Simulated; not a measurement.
Entries from a set of simulations; values are calculated unless marked as measured.

### Stretching the linear K chain

The cell holds 1 atom: 1 K. Cell: a = 7.500 Å, b = 7.500 Å, c = 4.282 Å, α = 90.0°, β = 90.0°, γ = 90.0°. Vacuum lies along a and b. The structure's axis is c.

| Item | Value |
| --- | --- |
| method | DFT PBE, plane waves, PAW; relaxation of a chain's period (and 1 further level or step) |
| program | unnamed code |
| settings of one run | cutoff 420 eV, 1×1×22 k-mesh, Fermi-Dirac occupations, smearing width 0.05 eV, collinear spin, starting moments 0.5 μB |
| cost | 11 runs, 2.8 min in all on 4 threads of Arm Neoverse V2, shared host (the runs of this entry) |
| notes | Values taken over the cell’s volume include its vacuum. The program’s warnings: filled band counts differ across k points and seeded moment not kept. The lead’s cell of one atom keeps the chain straight and evenly spaced; a zigzag or dimerised form may lie lower. |
| relaxed cell length | 4.282 Å |
| conductance at period × 0.88 | 1.000 G₀ |
| conductance at period × 1.0 | 1.000 G₀ |
| conductance at period × 1.13 | 1.000 G₀ |
| conductance at period × 1.3 | 1.000 G₀ |
| absolute moment at period × 0.88 | 0 μB |
| absolute moment at period × 1.0 | 0 μB |
| absolute moment at period × 1.3 | 0 μB |

No moment survives at any length. Transport is coherent and elastic here: the atoms are frozen, so scattering by vibrations plays no part.

[Hosts, paths, dates, database ids (printed as entryN), source tags and the programs' standing remarks are cut or masked in the printed files.]
